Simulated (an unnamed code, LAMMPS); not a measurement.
# Liquid 67SiO2-11MgO-11BaO-7Li2O-4MnO (mol %) at 1500 K (74 atoms): cheaper and dearer calculations compared, part 2 of 3

Aim: see how far forces, energy, pressure and gap of liquid 67SiO2-11MgO-11BaO-7Li2O-4MnO (mol %) at 1500 K (74 atoms) move when the settings change, and what each change costs. A setting counts as converged where the r.m.s. difference of forces stays under 1 % of the r.m.s. force.

unnamed code; Kohn-Sham DFT, PBE, PAW (set soft_2), plane waves.

The cell: 18 Si, 3 Mg, 3 Ba, 4 Li, 1 Mn and 45 O. The network of bonds at the start is that of the classical potential that made the cell. Without a Hubbard term or exact exchange, open shells on Mn are likely too delocalised. Only the Γ point is sampled in the main run, in a cell whose shortest periodic width is 10 Å. No spin–orbit coupling is included.

So far. Step 3 (Plane-wave single point): The r.m.s. force component of 2.4 eV/Å and the pressure of 3.2 GPa set the scale for the differences below.

### 4. Cutoff 300 eV

The basis is cut, and this run measures the price in accuracy. It goes from 420 to 300 eV.

input.yaml

```yaml
crystal:
  lattice:
    - [10.178, 0.0, 0.0]
    - [0.0, 10.178, 0.0]
    - [0.0, 0.0, 10.178]
  atoms:
    [... the 74 atom lines of step 3 ...]
magnetization:
  spin_polarized: true
kpoints:
  mp_grid: { grid: [1, 1, 1] }
hamiltonian:
  xc: pbe
scf:
  occupations: { method: gaussian, width: 0.05 }
output:
  forces: true
  stress: true
  populations: true
  dos:
    method: { smearing: { sigma: 0.1 } }
    de: 0.1
    projected: { site_lists: { Ba: [Ba], Li: [Li], Mg: [Mg], Mn: [Mn], O: [O] } }
  eigenvalues: true
basis:
  ecutwfc: "300 eV"
```

The run is started by

```console
$ dft run input.yaml --threads 4 --pin off --max-ram 8192MiB --backend cpu --events-out ev --progress --plain --runs-dir out
```

Numbers of over 12 decimals in the logs are rounded to 6 here.

Log:

```text
Warning: basis.ecutwfc = 300 eV is below the records' recommended 420 eV, and the density's cutoff is lower with it unless basis.ecutrho_ratio is high enough to keep the records' density cutoff: compare with a run at a higher cutoff
[...]
Crystal: 74 atoms, lattice volume = 1054.356 Å³
Basis set: ecut = 300 eV, 12533 PW (Γ), exchange–correlation on 120×120×120 points (8 copies of the dense FFT grid, shifted against one another)
Bands: 291, of which v1, the nominal top of the filled ones, is band 215 counted from 1 (214 counted from 0)
Symmetry: 1 space group operations
[...]
k-points: 1
[...]
Starting moments: Σ|m| = 5 μB on 1 of 74 sites
[...]
SCF iter   1: F=—  HF=-65402.421031 eV  |F-HF|=—  |Δ(HF+E_count)|=         —  Δρ=7.52e-2 (↑7.52e-2 ↓5.17e-2)  dr2=2.24e2  dr2_m=3.53e0  M=-3.003 μB ∫|m|=3.061 μB  β_m=0.30  ethr=3.10e-3  ⟨swp⟩=8.0  Hψ=2982  notcnv=0  defer=111
[...]
SCF iter  15: F=-65361.182274 eV  HF=-65361.182274 eV  |F-HF|=2.82e-9  |Δ(HF+E_count)|=   1.95e-8  Δρ=6.91e-7 (↑6.91e-7 ↓6.04e-7)  dr2=2.09e-8  dr2_m=1.63e-10  M=-5.000 μB ∫|m|=5.026 μB  ethr=2.33e-11  ⟨swp⟩=17.5  Hψ=4059  notcnv=0
SCF 1 converged in 15 iterations: F = -65361.182274 eV  dr2 = 2.09e-8
[...]
SCF converged after 15 iterations
Magnetization: -5.0000 μB (212.0000 up, 217.0000 down)
Absolute magnetization: 5.0263 μB (∫|ρ↑−ρ↓|, with the PAW one-centre terms)
[...]
Per-site moments (μB) at R_I (Å): [(-0.000223214, 0.631369), (-2.1466792907396375e-5, 0.623329), (-2.352385628038008e-6, 0.655217), (-4.537834819226937e-6, 0.645947), (-3.98874270227824e-5, 0.649479), [...]
Free energy (F): -65361.182274 eV
[...]
Internal energy: -65361.182274 eV  (E = F + TS)
E sigma→0 (E₀):  -65361.182274 eV
Fermi energy:    5.779595 eV
[...]
--- Forces (eV/Å), atoms counted from 1 ---
  atom   1  Si     2.46658892     4.51454189     2.71077425
  atom   2  Si    -1.41857917    -5.60127749    -4.90232284
  atom   3  Si     8.36340535    -4.18323260     2.65969587
  atom   4  Si    -1.88704426     5.68858907     0.52483388
  atom   5  Si     0.68477804    -0.61410950    -0.63347324
  atom   6  Si     0.32483023    -2.27098271     3.89451868
  atom   7  Si     1.42292253    -4.74164914    -2.38812456
  atom   8  Si     0.35242980    -2.52617762    -1.21648064
  atom   9  Si     0.66984281     0.34742504    -4.41099003
  atom  10  Si     8.49765694    -0.27413123    -4.43119753
  atom  11  Si    -0.98120917    -3.80821640     5.21018276
  atom  12  Si    -4.29535201     2.10061042    -0.32164322
  atom  13  Si    -1.57100163     1.89633581    -4.41922608
  atom  14  Si    -2.84689634    -3.44112952     1.04507997
[...]
atom  73  O     -4.19078621     0.52525820     0.01972164
  atom  74  O      0.55303829     0.49679780    -0.09401410
  max |Σ_I F_I| component: 1.22e-4 eV/Å
--- Stress (GPa, compression-positive) ---
        1.308851       1.325806       0.825019
        1.325807       3.182318      -2.624319
        0.825016      -2.624318       5.026766
  P = ⅓ Tr σ = 3.1726 GPa (31.726 kbar)
--- Band table (eV) ---
[...]
--- Löwdin populations: 74 sites ---
  site symbol       q [e]    m [muB]
     0     Si      2.2601    -0.0007
     1     Si      2.1912    -0.0001
     2     Si      2.4633    -0.0000
[...]
73      O      6.8232     0.0000
  spilling = 0.012011 (of n_electrons = 429.000000)
```

It took 21 s on 4 threads of Arm Neoverse V2, shared host; peak memory 1.4 GiB.

The program notes that the cutoff lies under the one recommended for these potentials.

Forces differ from the reference by 32 meV/Å r.m.s., 1.3 % of their size, over a tolerance of 1 %; the energy by +267 meV/atom and the gap by -0.020 eV. The setting is coarser than the default on purpose.

### 5. K-mesh 2×2×2

Large cells are often run on few k-points; this run checks whether the reference had enough.

Changes to input.yaml since step 4:

```diff
@@ -10,3 +10,3 @@
 kpoints:
-  mp_grid: { grid: [1, 1, 1] }
+  mp_grid: { grid: [2, 2, 2] }
 hamiltonian:
@@ -24,3 +24 @@
   eigenvalues: true
-basis:
-  ecutwfc: "300 eV"
```

Log:

```text
[...]
Crystal: 74 atoms, lattice volume = 1054.356 Å³
Basis set: ecut = 420 eV, 20479 PW (Γ), exchange–correlation on 144×144×144 points (8 copies of the dense FFT grid, shifted against one another)
Bands: 291, of which v1, the nominal top of the filled ones, is band 215 counted from 1 (214 counted from 0)
Symmetry: 1 space group operations
[...]
k-points: 8
[...]
Starting moments: Σ|m| = 5 μB on 1 of 74 sites
[...]
SCF iter   1: F=—  HF=-65424.438773 eV  |F-HF|=—  |Δ(HF+E_count)|=         —  Δρ=7.62e-2 (↑7.62e-2 ↓5.37e-2)  dr2=2.30e2  dr2_m=3.42e0  M=-3.023 μB ∫|m|=3.074 μB  β_m=0.30  ethr=3.10e-3  ⟨swp⟩=8.1  Hψ=24767  notcnv=0  defer=837
[...]
SCF iter   3: F=—  HF=-65386.384238 eV  |F-HF|=—  |Δ(HF+E_count)|=    1.05e1  Δρ=1.69e-2 (↑1.68e-2 ↓1.69e-2)  dr2=1.82e1  dr2_m=1.14e-1  M=-5.000 μB ∫|m|=5.045 μB  β_m=0.49  ethr=3.10e-3  ⟨swp⟩=3.6  Hψ=8901  notcnv=0  defer=1123
[...]
SCF iter  14: F=—  HF=-65381.132874 eV  |F-HF|=—  |Δ(HF+E_count)|=   3.45e-7  Δρ=2.15e-6 (↑1.75e-6 ↓2.15e-6)  dr2=1.43e-7  dr2_m=2.09e-9  M=-5.000 μB ∫|m|=5.025 μB  β_m=0.73  ethr=1.66e-10  ⟨swp⟩=2.0  Hψ=7632  notcnv=0  defer=1134
SCF iter  15: F=-65381.132874 eV  HF=-65381.132874 eV  |F-HF|=8.04e-9  |Δ(HF+E_count)|=   5.01e-8  Δρ=7.73e-7 (↑7.73e-7 ↓7.56e-7)  dr2=2.87e-8  dr2_m=1.11e-10  M=-5.000 μB ∫|m|=5.025 μB  ethr=2.33e-11  ⟨swp⟩=18.9  Hψ=32544  notcnv=0
SCF 1 converged in 15 iterations: F = -65381.132874 eV  dr2 = 2.87e-8
[...]
SCF converged after 15 iterations
Magnetization: -5.0000 μB (212.0000 up, 217.0000 down)
Absolute magnetization: 5.0254 μB (∫|ρ↑−ρ↓|, with the PAW one-centre terms)
[...]
Per-site moments (μB) at R_I (Å): [(-0.00022606, 0.631369), (-3.6763611513329605e-5, 0.623329), (-3.979495842783332e-6, 0.655217), (-4.999929606259315e-6, 0.645947), (-3.724875485423058e-5, 0.649479), [...]
Free energy (F): -65381.132874 eV
[...]
Internal energy: -65381.132874 eV  (E = F + TS)
E sigma→0 (E₀):  -65381.132874 eV
Fermi energy:    5.797060 eV
[...]
Σ components = -65381.132874   (vs F -65381.132874, Δ=0.00e0)
--- Forces (eV/Å), atoms counted from 1 ---
  atom   1  Si     2.48697921     4.47432522     2.70123291
  atom   2  Si    -1.40602338    -5.54733825    -4.92289042
  atom   3  Si     8.30801873    -4.13896658     2.67130611
  atom   4  Si    -1.87324031     5.66119534     0.50662432
[...]
atom  74  O      0.54321251     0.50982241    -0.07314903
  max |Σ_I F_I| component: 1.40e-4 eV/Å
--- Stress (GPa, compression-positive) ---
        1.327500       1.345278       0.794413
        1.345278       3.169992      -2.601875
        0.794409      -2.601874       5.087710
  P = ⅓ Tr σ = 3.1951 GPa (31.951 kbar)
--- Band table (eV; the first three rows and the last of 16) ---
[...]
--- Löwdin populations: 74 sites ---
  site symbol       q [e]    m [muB]
     0     Si      2.2748    -0.0007
     1     Si      2.2059    -0.0002
     2     Si      2.4756    -0.0000
[...]
73      O      6.8092    -0.0000
  spilling = 0.012724 (of n_electrons = 429.000000)
```

Elapsed: 4.8 min, on 4 threads; peak memory 6.8 GiB; 19 min of CPU time.

Forces differ from the reference by 8.7 meV/Å r.m.s., 0.36 % of their size, within a tolerance of 1 %; the energy by -2.4 meV/atom and the gap by +0.0064 eV. It took 4.8 min and 15 cycles; the reference's time can't be set against it, since the two runs asked for unlike analyses.

### 6. Functional r2SCAN (500 eV)

The meta-GGA r2SCAN uses the kinetic energy density as well as the density and its gradient. Besides, the cutoff goes from 420 to 500 eV.

This step: Kohn-Sham DFT, r2SCAN, PAW (set soft_2), plane waves (unnamed code).

Changes to input.yaml since step 5:

```diff
@@ -10,5 +10,5 @@
 kpoints:
-  mp_grid: { grid: [2, 2, 2] }
+  mp_grid: { grid: [1, 1, 1] }
 hamiltonian:
-  xc: pbe
+  xc: r2scan
 scf:
@@ -20,3 +20,3 @@
   dos:
-    method: { smearing: { sigma: 0.1 } }
+    method: { smearing: { sigma: 0.15 } }
     de: 0.1
```

Log:

```text
[...]
Crystal: 74 atoms, lattice volume = 1054.356 Å³
Basis set: ecut = 500 eV, 26865 PW (Γ), exchange–correlation on 300×300×300 points (64 copies of the dense FFT grid, shifted against one another)
Bands: 291, of which v1, the nominal top of the filled ones, is band 215 counted from 1 (214 counted from 0)
Symmetry: 1 space group operations
[...]
k-points: 1
[...]
Starting moments: Σ|m| = 5 μB on 1 of 74 sites
[...]
SCF iter   1: F=—  HF=-65595.737536 eV  |F-HF|=—  |Δ(HF+E_count)|=         —  Δρ=5.83e-2 (↑5.83e-2 ↓5.38e-2)  dr2=1.67e2  dr2_τ=3.21e0  dr2_m=3.92e-1  M=-4.061 μB ∫|m|=4.219 μB  β_m=1.00  ethr=3.10e-3  ⟨swp⟩=8.0  Hψ=2982  notcnv=0  defer=116
[...]
spin=Collinear: Kerker preconditioning applied to the charge; magnetization (m = ρ↑ − ρ↓) channel mixes plain (no charge-response kernel on spin).
SCF iter   2: F=—  HF=-65577.115348 eV  |F-HF|=—  |Δ(HF+E_count)|=    1.86e1  Δρ=3.40e-2 (↑3.05e-2 ↓3.40e-2)  dr2=7.05e1  dr2_τ=3.77e-1  dr2_m=3.59e-1  M=-4.858 μB ∫|m|=5.014 μB  β_m=0.46  ethr=3.10e-3  ⟨swp⟩=2.5  Hψ=1123  notcnv=0  defer=139  κ⁻¹=1.0e0(r=1)
[...]
SCF iter   4: F=—  HF=-65563.585593 eV  |F-HF|=—  |Δ(HF+E_count)|=    3.43e0  Δρ=1.07e-2 (↑1.05e-2 ↓1.07e-2)  dr2=7.74e0  dr2_τ=5.70e-2  dr2_m=6.84e-3  M=-5.000 μB ∫|m|=5.099 μB  β_m=1.00  ethr=3.10e-3  ⟨swp⟩=3.5  Hψ=1122  notcnv=0  defer=140  κ⁻¹=2.9e-2(r=3)
[...]
SCF iter  16: F=—  HF=-65561.850504 eV  |F-HF|=—  |Δ(HF+E_count)|=   2.30e-7  Δρ=1.86e-6 (↑1.83e-6 ↓1.86e-6)  dr2=9.97e-8  dr2_τ=1.56e-9  dr2_m=1.13e-10  M=-5.000 μB ∫|m|=5.033 μB  β_m=1.00  ethr=8.07e-11  ⟨swp⟩=2.0  Hψ=1006  notcnv=0  defer=140  κ⁻¹=1.4e-6(r=8)
SCF iter  17: F=-65561.850504 eV  HF=-65561.850504 eV  |F-HF|=2.64e-8  |Δ(HF+E_count)|=   1.22e-7  Δρ=1.01e-6 (↑1.01e-6 ↓9.53e-7)  dr2=3.55e-8  dr2_τ=4.62e-10  dr2_m=1.01e-10  M=-5.000 μB ∫|m|=5.033 μB  ethr=2.32e-11  ⟨swp⟩=16.5  Hψ=4335  notcnv=0
SCF 1 converged in 17 iterations: F = -65561.850504 eV  dr2 = 3.55e-8
[...]
this state was not tested for a lower state beside it, because the mixer in use, unlike msr1, does not test its closes by its own steps (another_mixer; see scf.mixing.algorithm and scf.lower_state_search)
SCF converged after 17 iterations
Magnetization: -5.0000 μB (212.0000 up, 217.0000 down)
Absolute magnetization: 5.0330 μB (∫|ρ↑−ρ↓|, with the PAW one-centre terms)
[...]
Per-site moments (μB) at R_I (Å): [(-0.000164693, 0.631369), (-7.656300837496112e-6, 0.623329), (-9.899940977149122e-7, 0.655217), (-2.0124836327983588e-6, 0.645947), (-2.4723386193073814e-5, [...]
Free energy (F): -65561.850504 eV
[...]
Internal energy: -65561.850504 eV  (E = F + TS)
E sigma→0 (E₀):  -65561.850504 eV
Fermi energy:    5.668060 eV
[...]
Σ components = -65561.850504   (vs F -65561.850504, Δ=0.00e0)
--- Forces (eV/Å), atoms counted from 1 ---
  atom   1  Si     2.66744337     4.52779077     2.74904063
  atom   2  Si    -1.44732597    -5.77443111    -4.94280736
  atom   3  Si     8.54421863    -4.10479357     2.92068902
  atom   4  Si    -2.06473255     5.87720416     0.35333551
[...]
atom  74  O      0.67037168     0.39566478     0.10881761
  max |Σ_I F_I| component: 7.68e-5 eV/Å
--- Stress (GPa, compression-positive) ---
       -2.857937       1.376589       0.749399
        1.376587      -0.769343      -2.717286
        0.749397      -2.717284       0.882166
  P = ⅓ Tr σ = -0.9150 GPa (-9.150 kbar)
--- Band table (eV) ---
[...]
--- Löwdin populations: 74 sites ---
  site symbol       q [e]    m [muB]
     0     Si      2.2103    -0.0006
     1     Si      2.1397    -0.0001
     2     Si      2.4077    -0.0000
[...]
73      O      6.8429     0.0000
  spilling = 0.012575 (of n_electrons = 429.000000)
```

The job ended after 93 s (4 threads; peak memory 3.7 GiB; 6.1 min of CPU time).

Forces differ from the reference by 168 meV/Å r.m.s., 7.0 % of their size; the pressure by -4.1 GPa and the gap by +0.59 eV.

### 7. Accuracy high

The program's preset is set to high. The cutoff stays at 420 eV, so this doesn't test the plane-wave basis.

This step: Kohn-Sham DFT, PBE, PAW (set soft_2), plane waves (unnamed code).

Changes to input.yaml since step 6:

```diff
@@ -12,3 +12,3 @@
 hamiltonian:
-  xc: r2scan
+  xc: pbe
 scf:
@@ -20,3 +20,3 @@
   dos:
-    method: { smearing: { sigma: 0.15 } }
+    method: { smearing: { sigma: 0.08 } }
     de: 0.1
@@ -24 +24,2 @@
   eigenvalues: true
+accuracy: high
```

Log:

```text
[...]
Crystal: 74 atoms, lattice volume = 1054.356 Å³
Basis set: ecut = 420 eV, 20479 PW (Γ), exchange–correlation on 160×160×160 points (8 copies of the dense FFT grid, shifted against one another)
Bands: 291, of which v1, the nominal top of the filled ones, is band 215 counted from 1 (214 counted from 0)
Symmetry: 1 space group operations
[...]
k-points: 1
[...]
Starting moments: Σ|m| = 5 μB on 1 of 74 sites
[...]
SCF iter   1: F=—  HF=-65424.310210 eV  |F-HF|=—  |Δ(HF+E_count)|=         —  Δρ=7.62e-2 (↑7.62e-2 ↓5.37e-2)  dr2=2.30e2  dr2_m=3.42e0  M=-3.021 μB ∫|m|=3.100 μB  β_m=0.30  ethr=3.10e-3  ⟨swp⟩=8.5  Hψ=3192  notcnv=0  defer=105
[...]
SCF iter   3: F=—  HF=-65386.194320 eV  |F-HF|=—  |Δ(HF+E_count)|=    1.05e1  Δρ=1.69e-2 (↑1.68e-2 ↓1.69e-2)  dr2=1.82e1  dr2_m=1.14e-1  M=-5.000 μB ∫|m|=5.047 μB  β_m=0.49  ethr=3.10e-3  ⟨swp⟩=3.5  Hψ=1112  notcnv=0  defer=141
[...]
SCF iter  17: F=—  HF=-65380.953992 eV  |F-HF|=—  |Δ(HF+E_count)|=   4.89e-9  Δρ=3.36e-7 (↑3.36e-7 ↓3.35e-7)  dr2=4.34e-9  dr2_m=2.74e-12  M=-5.000 μB ∫|m|=5.025 μB  β_m=0.72  ethr=1.52e-12  ⟨swp⟩=2.0  Hψ=963  notcnv=0
SCF iter  18: F=-65380.953992 eV  HF=-65380.953992 eV  |F-HF|=1.53e-10  |Δ(HF+E_count)|=  1.53e-10  Δρ=6.58e-8 (↑6.58e-8 ↓6.32e-8)  dr2=3.00e-10  dr2_m=1.29e-12  M=-5.000 μB ∫|m|=5.025 μB  ethr=1.00e-12  ⟨swp⟩=2.0  Hψ=1881  notcnv=0
SCF 1 converged in 18 iterations: F = -65380.953992 eV  dr2 = 3.00e-10
[...]
SCF converged after 18 iterations
Magnetization: -5.0000 μB (212.0000 up, 217.0000 down)
Absolute magnetization: 5.0256 μB (∫|ρ↑−ρ↓|, with the PAW one-centre terms)
[...]
Per-site moments (μB) at R_I (Å): [(-0.00021934, 0.631369), (-2.182838016466305e-5, 0.623329), (-2.1294319940352265e-6, 0.655217), (-4.447816168313809e-6, 0.645947), (-3.923805509718704e-5, 0.649479), [...]
Free energy (F): -65380.953992 eV
[...]
Internal energy: -65380.953992 eV  (E = F + TS)
E sigma→0 (E₀):  -65380.953992 eV
Fermi energy:    5.801804 eV
[...]
Σ components = -65380.953992   (vs F -65380.953992, Δ=0.00e0)
--- Forces (eV/Å), atoms counted from 1 ---
  atom   1  Si     2.48022852     4.47653978     2.72364695
  atom   2  Si    -1.41279994    -5.55489675    -4.92748274
  atom   3  Si     8.33656257    -4.12854300     2.67867232
  atom   4  Si    -1.87539860     5.67346525     0.50191411
[...]
atom  74  O      0.54592350     0.50939735    -0.07145096
  max |Σ_I F_I| component: 6.92e-6 eV/Å
--- Stress (GPa, compression-positive) ---
        1.329091       1.341547       0.785925
        1.341548       3.164939      -2.608879
        0.785922      -2.608877       5.065620
  P = ⅓ Tr σ = 3.1866 GPa (31.866 kbar)
--- Band table (eV) ---
[...]
--- Löwdin populations: 74 sites ---
  site symbol       q [e]    m [muB]
     0     Si      2.2748    -0.0007
     1     Si      2.2058    -0.0001
     2     Si      2.4770    -0.0000
[...]
73      O      6.8095     0.0000
  spilling = 0.012724 (of n_electrons = 429.000000)
```

Wall time 39 s (4 threads); peak memory 2.1 GiB; 2.5 min of CPU time.

Forces differ from the reference by 0.012 meV/Å r.m.s., 5.0e-4 % of their size, well within a tolerance of 1 %.

### 8. Cutoff 350 eV

A lower cutoff means fewer plane waves; the question is what that does to the forces. It goes from 420 to 350 eV.

Changes to input.yaml since step 7:

```diff
@@ -20,3 +20,3 @@
   dos:
-    method: { smearing: { sigma: 0.08 } }
+    method: { smearing: { sigma: 0.15 } }
     de: 0.1
@@ -24,2 +24,3 @@
   eigenvalues: true
-accuracy: high
+basis:
+  ecutwfc: "350 eV"
```

Log:

```text
[...]
Crystal: 74 atoms, lattice volume = 1054.356 Å³
Basis set: ecut = 350 eV, 15659 PW (Γ), exchange–correlation on 128×128×128 points (8 copies of the dense FFT grid, shifted against one another)
Bands: 291, of which v1, the nominal top of the filled ones, is band 215 counted from 1 (214 counted from 0)
Symmetry: 1 space group operations
[...]
k-points: 1
[...]
Starting moments: Σ|m| = 5 μB on 1 of 74 sites
[...]
SCF iter   1: F=—  HF=-65419.911285 eV  |F-HF|=—  |Δ(HF+E_count)|=         —  Δρ=7.59e-2 (↑7.59e-2 ↓5.31e-2)  dr2=2.29e2  dr2_m=3.44e0  M=-3.014 μB ∫|m|=3.128 μB  β_m=0.30  ethr=3.10e-3  ⟨swp⟩=8.0  Hψ=3068  notcnv=0  defer=107
[...]
SCF iter   3: F=—  HF=-65382.395574 eV  |F-HF|=—  |Δ(HF+E_count)|=    1.05e1  Δρ=1.71e-2 (↑1.70e-2 ↓1.71e-2)  dr2=1.84e1  dr2_m=1.13e-1  M=-5.000 μB ∫|m|=5.045 μB  β_m=0.49  ethr=3.10e-3  ⟨swp⟩=3.5  Hψ=1110  notcnv=0  defer=141
[...]
SCF iter  14: F=—  HF=-65377.000175 eV  |F-HF|=—  |Δ(HF+E_count)|=   2.70e-7  Δρ=2.12e-6 (↑1.68e-6 ↓2.12e-6)  dr2=1.30e-7  dr2_m=2.04e-9  M=-5.000 μB ∫|m|=5.026 μB  β_m=0.72  ethr=1.53e-10  ⟨swp⟩=2.0  Hψ=1011  notcnv=0  defer=143
SCF iter  15: F=-65377.000175 eV  HF=-65377.000175 eV  |F-HF|=7.29e-9  |Δ(HF+E_count)|=   3.34e-8  Δρ=6.86e-7 (↑6.86e-7 ↓6.49e-7)  dr2=2.22e-8  dr2_m=1.39e-10  M=-5.000 μB ∫|m|=5.026 μB  ethr=2.33e-11  ⟨swp⟩=17.5  Hψ=4009  notcnv=0
SCF 1 converged in 15 iterations: F = -65377.000175 eV  dr2 = 2.22e-8
[...]
SCF converged after 15 iterations
Magnetization: -5.0000 μB (212.0000 up, 217.0000 down)
Absolute magnetization: 5.0258 μB (∫|ρ↑−ρ↓|, with the PAW one-centre terms)
[...]
Per-site moments (μB) at R_I (Å): [(-0.000219418, 0.631369), (-2.200225392608931e-5, 0.623329), (-2.1045129205175187e-6, 0.655217), (-4.388736520083585e-6, 0.645947), (-3.925712686306025e-5, 0.649479), [...]
Free energy (F): -65377.000175 eV
[...]
Internal energy: -65377.000175 eV  (E = F + TS)
E sigma→0 (E₀):  -65377.000175 eV
Fermi energy:    5.796819 eV
[...]
Σ components = -65377.000175   (vs F -65377.000175, Δ=0.00e0)
--- Forces (eV/Å), atoms counted from 1 ---
  atom   1  Si     2.48216712     4.49518114     2.72160023
  atom   2  Si    -1.40915034    -5.56863492    -4.93294884
  atom   3  Si     8.34631352    -4.14121148     2.68040892
  atom   4  Si    -1.89163332     5.68373983     0.50684476
[...]
atom  74  O      0.54077118     0.50754510    -0.06901801
  max |Σ_I F_I| component: 7.04e-5 eV/Å
--- Stress (GPa, compression-positive) ---
        1.294772       1.338936       0.784262
        1.338937       3.104974      -2.591090
        0.784259      -2.591089       5.027039
  P = ⅓ Tr σ = 3.1423 GPa (31.423 kbar)
--- Band table (eV) ---
[...]
--- Löwdin populations: 74 sites ---
  site symbol       q [e]    m [muB]
     0     Si      2.2696    -0.0007
     1     Si      2.2009    -0.0001
     2     Si      2.4725    -0.0000
[...]
73      O      6.8142     0.0000
  spilling = 0.012448 (of n_electrons = 429.000000)
```

It took 24 s on 4 threads; peak memory 1.6 GiB; 92 s of CPU time.

Forces differ from the reference by 8.3 meV/Å r.m.s., 0.34 % of their size, within a tolerance of 1 %; the energy by +53 meV/atom, the pressure by -0.044 GPa and the gap by -0.0066 eV.

(Part 2 of 3 ends here.)

[Logs are printed without paths, hosts, clocks, repeated set-up lines and the standing remarks that a program may print on its own settings, such as how far it seeks lower states.]

[Hosts, paths, dates, database ids (printed as entryN), source tags and the programs' standing remarks are cut or masked in the printed files.]
